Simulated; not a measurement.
# CN on Pd(100), ontop start, 2x2 cell: photoemission fingerprints, part 3 of 3

Aim: how the adsorbate changes the work function, the valence spectrum and the core levels in CN on Pd(100), ontop start, 2x2 cell. Spin–orbit coupling is left out of the bands throughout.

DFT, PBE, plane-wave PAW, scalar-relativistic; PAW set soft_1.

So far, work function, upper face (eV): step 2 (the clean face) 5.08; step 3 (relaxation) 7.21.

## (4) Bands by layer (continued)

Shapes are the site's partial DOS without matrix elements, which overweights lines from ligand s bands. Emission peaks, by row:

| line | energy (eV) | height (%) |
| --- | --- | --- |
| N K | -16.8 | 22.8 |
| N K | -7.35 | 5.873 |
| N K | -3.1 | 100 |
| N K, E along x | -16.8 | 12.07 |
| N K, E along x | -4.4 | 60.78 |
| N K, E along x | -3.1 | 81.2 |
| N K, E along x | -0.4 | 28.5 |
| N K, E along y | -4.05 | 62.76 |
| N K, E along y | -2.65 | 69.56 |
| N K, E along y | -1.25 | 63.42 |
| N K, E along z | -16.8 | 56.31 |
| N K, E along z | -7.35 | 15.95 |
| N K, E along z | -3.1 | 163.5 |
| N K, E along z | -0.4 | 17.06 |
| C K | -16.8 | 40.87 |
| C K | -7.35 | 89.46 |
| C K | -4.2 | 100 |
| C K | -2.75 | 44.4 |
| C K, E along x | -16.8 | 30.5 |
| C K, E along x | -7.35 | 24.83 |
| C K, E along x | -4.5 | 158.3 |
| C K, E along x | -1.75 | 23.6 |
| C K, E along y | -4.05 | 165.2 |
| C K, E along y | -2.8 | 83.09 |
| C K, E along z | -16.8 | 92.09 |
| C K, E along z | -7.35 | 243.2 |
| C K, E along z | -4.55 | 28.19 |
| C K, E along z | -2.55 | 30.79 |
| Pd L-beta2 | -2 | 100 |

The spectra weight each projected shell by its atomic cross section (Dirac–Hartree–Slater) and angular factor, for linear light with the analyser at 30° from the polarisation. Broadening, on top of any smearing of the DOS itself: a Gaussian of 0.45 eV and a Lorentzian of 0.1 eV plus 0 times the binding energy (full widths), Fermi edge at 20 K. Each atom is damped by exp[−depth/(λ cos θ)], θ = 45° from the normal, λ from the universal curve. Curves are cut 10 eV under the photon energy, above any shell that the free atom's threshold puts out of reach, or at the lower edge of the window: 18.8 eV at 40.8 eV, 18.8 eV at 1486.7 eV, 18.8 eV at 2984.3 eV and 18.8 eV at 8047.8 eV. A star in tables and legends marks shells that hold the states left over by the projection (5.7 % of the filled ones), a stand-in for orbitals that the files don't project on. Dipole terms alone, which is rough above 3 keV; no background, satellites or final-state effects.

How the area divides among the shells (%):

| shell | 40.8 eV | 1486.7 eV | 2984.3 eV | 8047.8 eV |
| --- | --- | --- | --- | --- |
| N 2p | 4.9 | 0.0 | 0.0 | 0.0 |
| C 2p | 2.8 | 0.0 | 0.0 | 0.0 |
| Pd 4d | 90.4 | 98.9 | 98.5 | 96.8 |

Cross sections used, in Mb an electron:

| shell | 40.8 eV | 1486.7 eV | 2984.3 eV | 8047.8 eV |
| --- | --- | --- | --- | --- |
| N 2p | 1.3 | 2.8e-5 | 1.9e-6 | 3.6e-8 |
| C 2p | 0.84 | 9.8e-6 | 6.3e-7 | 1.2e-8 |
| Pd 4d | 3.1 | 0.0016 | 2.0e-4 | 6.2e-6 |

Regions along c: top from 16.2 to 21.9 Å, middle from 10.9 to 14.5 Å, bottom from 3.5 to 9.7 Å. The top region begins above the slab's first layer, so it holds the added atoms alone, and the space between regions isn't listed.

The largest force component on a free atom is 0.021 eV/Å, so the atoms are at rest for these settings too. At the Fermi level the DOS is 44.87 states/eV a cell, and on the broadened curves Pd 4d holds 94 % of the total there.

## (5) Constant-energy maps

Analysers record intensity over the zone at fixed energy, so the same weights are taken on a square grid of wave vectors.

input.yaml reads:

```yaml
crystal:
  lattice:
    - [5.5720014357, 0.0, 0.0]
    - [0.0, 5.5720014357, 0.0]
    - [0.0, 0.0, 26.01]
  atoms:
    - { symbol: "N", position: [0.3229192677, 0.0, 0.6899453241] }
    - { symbol: C, position: [0.2265714533, 0.0, 0.6492198831] }
    - { symbol: Pd, position: [-0.0027671694, 0.0, 0.5917015675] }
    - { symbol: Pd, position: [0.5082657545, 0.0, 0.5929450529] }
    - { symbol: Pd, position: [-0.0006760003, 0.5, 0.5903502756] }
    - { symbol: Pd, position: [0.5017092852, 0.5, 0.5900422275] }
    - { symbol: Pd, position: [0.2514250123, 0.2499183358, 0.515202481] }
    - { symbol: Pd, position: [0.750734248, 0.2485078166, 0.515511774] }
    - { symbol: Pd, position: [0.2514250123, 0.7500816642, 0.515202481] }
    - { symbol: Pd, position: [0.750734248, 0.7514921834, 0.515511774] }
    - { symbol: Pd, position: [0.0, 0.0, 0.439830834] }
    - { symbol: Pd, position: [0.5, 0.0, 0.439830834] }
    - { symbol: Pd, position: [0.0, 0.5, 0.439830834] }
    - { symbol: Pd, position: [0.5, 0.5, 0.439830834] }
    - { symbol: Pd, position: [0.25, 0.25, 0.364090734] }
    - { symbol: Pd, position: [0.75, 0.25, 0.364090734] }
    - { symbol: Pd, position: [0.25, 0.75, 0.364090734] }
    - { symbol: Pd, position: [0.75, 0.75, 0.364090734] }
    - { symbol: Pd, position: [0.0, 0.0, 0.288350634] }
    - { symbol: Pd, position: [0.5, 0.0, 0.288350634] }
    - { symbol: Pd, position: [0.0, 0.5, 0.288350634] }
    - { symbol: Pd, position: [0.5, 0.5, 0.288350634] }
kpoints:
  mp_grid: { grid: [8, 8, 1] }
scf:
  occupations: { method: fermi_dirac, width: 0.05 }
  n_extra_bands: 23
hamiltonian:
  xc: pbe
  pseudopotentials: { kind: paw, paw: { folder: soft_1 } }
output:
  forces: true
  write_potential: true
  volumetric_format: []
  eigenstates:
    kpoints:
      - [-0.2397626, -0.2397626, 0.0]
      - [-0.1157864, -0.2397626, 0.0]
      - [0.00819, -0.2397626, 0.0]
      - [0.1321662, -0.2397626, 0.0]
      - [0.2561424, -0.2397626, 0.0]
      - [0.3801188, -0.2397626, 0.0]
      # [... 113 more points ...]
      - [-0.1239762, 0.0, 0.0]
      - [0.0, 0.0, 0.0]
    e_range: [-3.0, 1.5]
    unfold:
      supercell_matrix: [[2, 0, 0], [0, 2, 0], [0, 0, 1]]
      layers:
        axis: 3
        edges: [0.134564, 0.371202, 0.420284, 0.558012, 0.621081, 0.84373]
efield:
  axis: 3
  dipole_correction: true
```

Launch:

```console
dft run input.yaml --threads 8 --pin off --max-ram 40960MiB --backend cuda --events-out ev --progress --plain --runs-dir out
```

Numbers of over 12 decimals in the logs are rounded to 6 here.

Log:

```text
[...]
Crystal: 22 atoms, lattice volume = 807.538 Å³
Basis set: ecut = 420 eV, 15859 PW (Γ), exchange–correlation on 80×80×360 points (8 copies of the dense FFT grid, shifted against one another)
Bands: 208, of which v1, the nominal top of the filled ones, is band 185 counted from 1 (184 counted from 0)
Symmetry: 2 space group operations
[...]
k-points: 25 of 64 (time reversal used)
[...]
SCF iter   1: F=—  HF=-140114.195499 eV  |F-HF|=—  |Δ(HF+E_count)|=         —  Δρ=1.16e-1  dr2=2.12e2  ethr=3.10e-3  p=-0.000 e·Å  D=-5.06e-7 V/Å  ΔV_dip=0.00 eV  dr2_dipole=1.06e1  V_vac-E_F(+/−)=2.67/2.67 eV  ⟨swp⟩=6.2  Hψ=18490  notcnv=0  defer=45
[...]
SCF iter   5: F=—  HF=-140086.466183 eV  |F-HF|=—  |Δ(HF+E_count)|=   6.66e-2  Δρ=3.68e-3  dr2=3.83e-1  ethr=5.34e-4  p=-0.382 e·Å  D=-8.56e-2 V/Å  ΔV_dip=2.23 eV  dr2_dipole=9.07e-3  V_vac-E_F(+/−)=7.29/5.07 eV  ⟨swp⟩=2.4  Hψ=6895  notcnv=0  defer=248
[...]
SCF 1 converged in 15 iterations: F = -140086.451496 eV  dr2 = 4.84e-8
[...]
SCF converged after 15 iterations
[...]
```

It took 19 s on 1 × NVIDIA GB200 with 8 threads of Arm Neoverse V2, shared host; peak memory 8 GiB.

A(k, E = +0.00 eV), top over kx and ky. Zero: Fermi level; centre [0, 0, 0]; axes [1, 0, 0], [0, 1, 0].

Values in eV⁻¹, 12 rows by 16 columns, each cell a mean:
```
0.071 0.109 0.093 0.071 0.087 0.087 0.058 0.087 0.087 0.058 0.087 0.087 0.071 0.093 0.109 0.071
0.092 0.112 0.098 0.095 0.104 0.100 0.079 0.093 0.093 0.079 0.100 0.104 0.095 0.098 0.112 0.092
0.069 0.117 0.106 0.067 0.089 0.087 0.061 0.100 0.100 0.061 0.087 0.089 0.067 0.106 0.117 0.069
0.098 0.176 0.157 0.093 0.098 0.148 0.102 0.200 0.200 0.102 0.148 0.098 0.093 0.157 0.176 0.098
0.076 0.155 0.138 0.067 0.105 0.097 0.095 0.159 0.159 0.095 0.097 0.105 0.067 0.138 0.155 0.076
0.089 0.111 0.097 0.117 0.119 0.150 0.106 0.191 0.191 0.106 0.150 0.119 0.117 0.097 0.111 0.089
0.089 0.111 0.097 0.117 0.119 0.150 0.106 0.191 0.191 0.106 0.150 0.119 0.117 0.097 0.111 0.089
0.076 0.155 0.138 0.067 0.105 0.097 0.095 0.159 0.159 0.095 0.097 0.105 0.067 0.138 0.155 0.076
0.098 0.176 0.157 0.093 0.098 0.148 0.102 0.200 0.200 0.102 0.148 0.098 0.093 0.157 0.176 0.098
0.069 0.117 0.106 0.067 0.089 0.087 0.061 0.100 0.100 0.061 0.087 0.089 0.067 0.106 0.117 0.069
0.092 0.112 0.098 0.095 0.104 0.100 0.079 0.093 0.093 0.079 0.100 0.104 0.095 0.098 0.112 0.092
0.071 0.109 0.093 0.071 0.087 0.087 0.058 0.087 0.087 0.058 0.087 0.087 0.071 0.093 0.109 0.071
```
Columns: kx (Å⁻¹) from -1.40 to 1.40; rows upwards: ky (Å⁻¹) from -1.40 to 1.40.

A(k, E = -0.50 eV), top over kx and ky. Zero: Fermi level; centre [0, 0, 0]; axes [1, 0, 0], [0, 1, 0].

Ten even steps from '0' (0.072 eV⁻¹) to '9' (0.383 eV⁻¹):
```
457551031313130155754
435341114333411143534
845351037121730153548
434441013535310144434
455541032313230145554
021201211212112102120
030201400000004102030
133311123343321113331
133311254434452113331
234411028232820114432
532331097242790133235
234411028232820114432
133311254434452113331
133311123343321113331
030201400000004102030
021201211212112102120
455541032313230145554
434441013535310144434
845351037121730153548
435341114333411143534
457551031313130155754
```
Columns: kx (Å⁻¹) from -1.40 to 1.40; rows upwards: ky (Å⁻¹) from -1.40 to 1.40.

Levels are drawn here with a half width of 0.05 eV, so heights of A(k,E) don't compare between steps with other widths.

In the map at +0.00 eV the intensity peaks 0.14 Å⁻¹ from the map's centre (the map runs past the first zone), and 28 % of the points pass 30 % of that peak; the grid step of 0.14 Å⁻¹ is coarse against sharp contours.

## (6) What came out

| Item | Value |
| --- | --- |
| work function | 7.21 eV (other face 5.09 eV) |
| change from the clean face | +2.12 eV |
| Pd 4d centre of the filled part above −10 eV, from the plotted curve, layer 3 | -2.47 eV |
| Pd 4d centre of the filled part above −10 eV, from the plotted curve, layer 1 | -2.13 eV |

What this shows: The Fermi level of CN on Pd(100), ontop start, 2x2 cell lies 7.21 eV (other face 5.09 eV) below the vacuum, a change of +2.12 eV from the clean face. Only the strongest levels a point were stored, too few to count surface states. The group slid 1.2 Å sideways from its starting site. After relaxation C2 stands 1.51 Å above the top layer, bonded to 2 Pd atoms at 1.97 to 2.15 Å. The bare lower face differs from the lower face of the clean 1×1 slab by 0.00 eV, a measure of the error from mesh and slab. A full set of core levels wasn't obtained in this session. At 1486.7 eV the valence spectrum has its highest listed peaks within 13 eV at 0.5 eV (Pd 4d), 2.4 eV (Pd 4d) and 3.9 eV (Pd 4d). The shell named is the one with most of the intensity, cross sections included, not always the one with most states there. The run has no spin polarisation and ends without a clear gap; with its odd electron count, a magnetic or distorted insulating state may lie lower. Spin–orbit coupling is left out, which matters for the heavy atoms here. The slab's own atoms span 7.9 Å, so bulk bands appear as a few quantum-well levels, and states of the two faces can mix.

[Logs are printed without paths, hosts, clocks, repeated set-up lines and the standing remarks that a program may print on its own settings, such as how far it seeks lower states.]

[Hosts, paths, dates, database ids (printed as entryN), source tags and the programs' standing remarks are cut or masked in the printed files.]

[Maps of the electrostatic potential energy from the program leave out the sawtooth potential of an applied field or a dipole correction, so their vacuum need not be flat; work functions include it.]
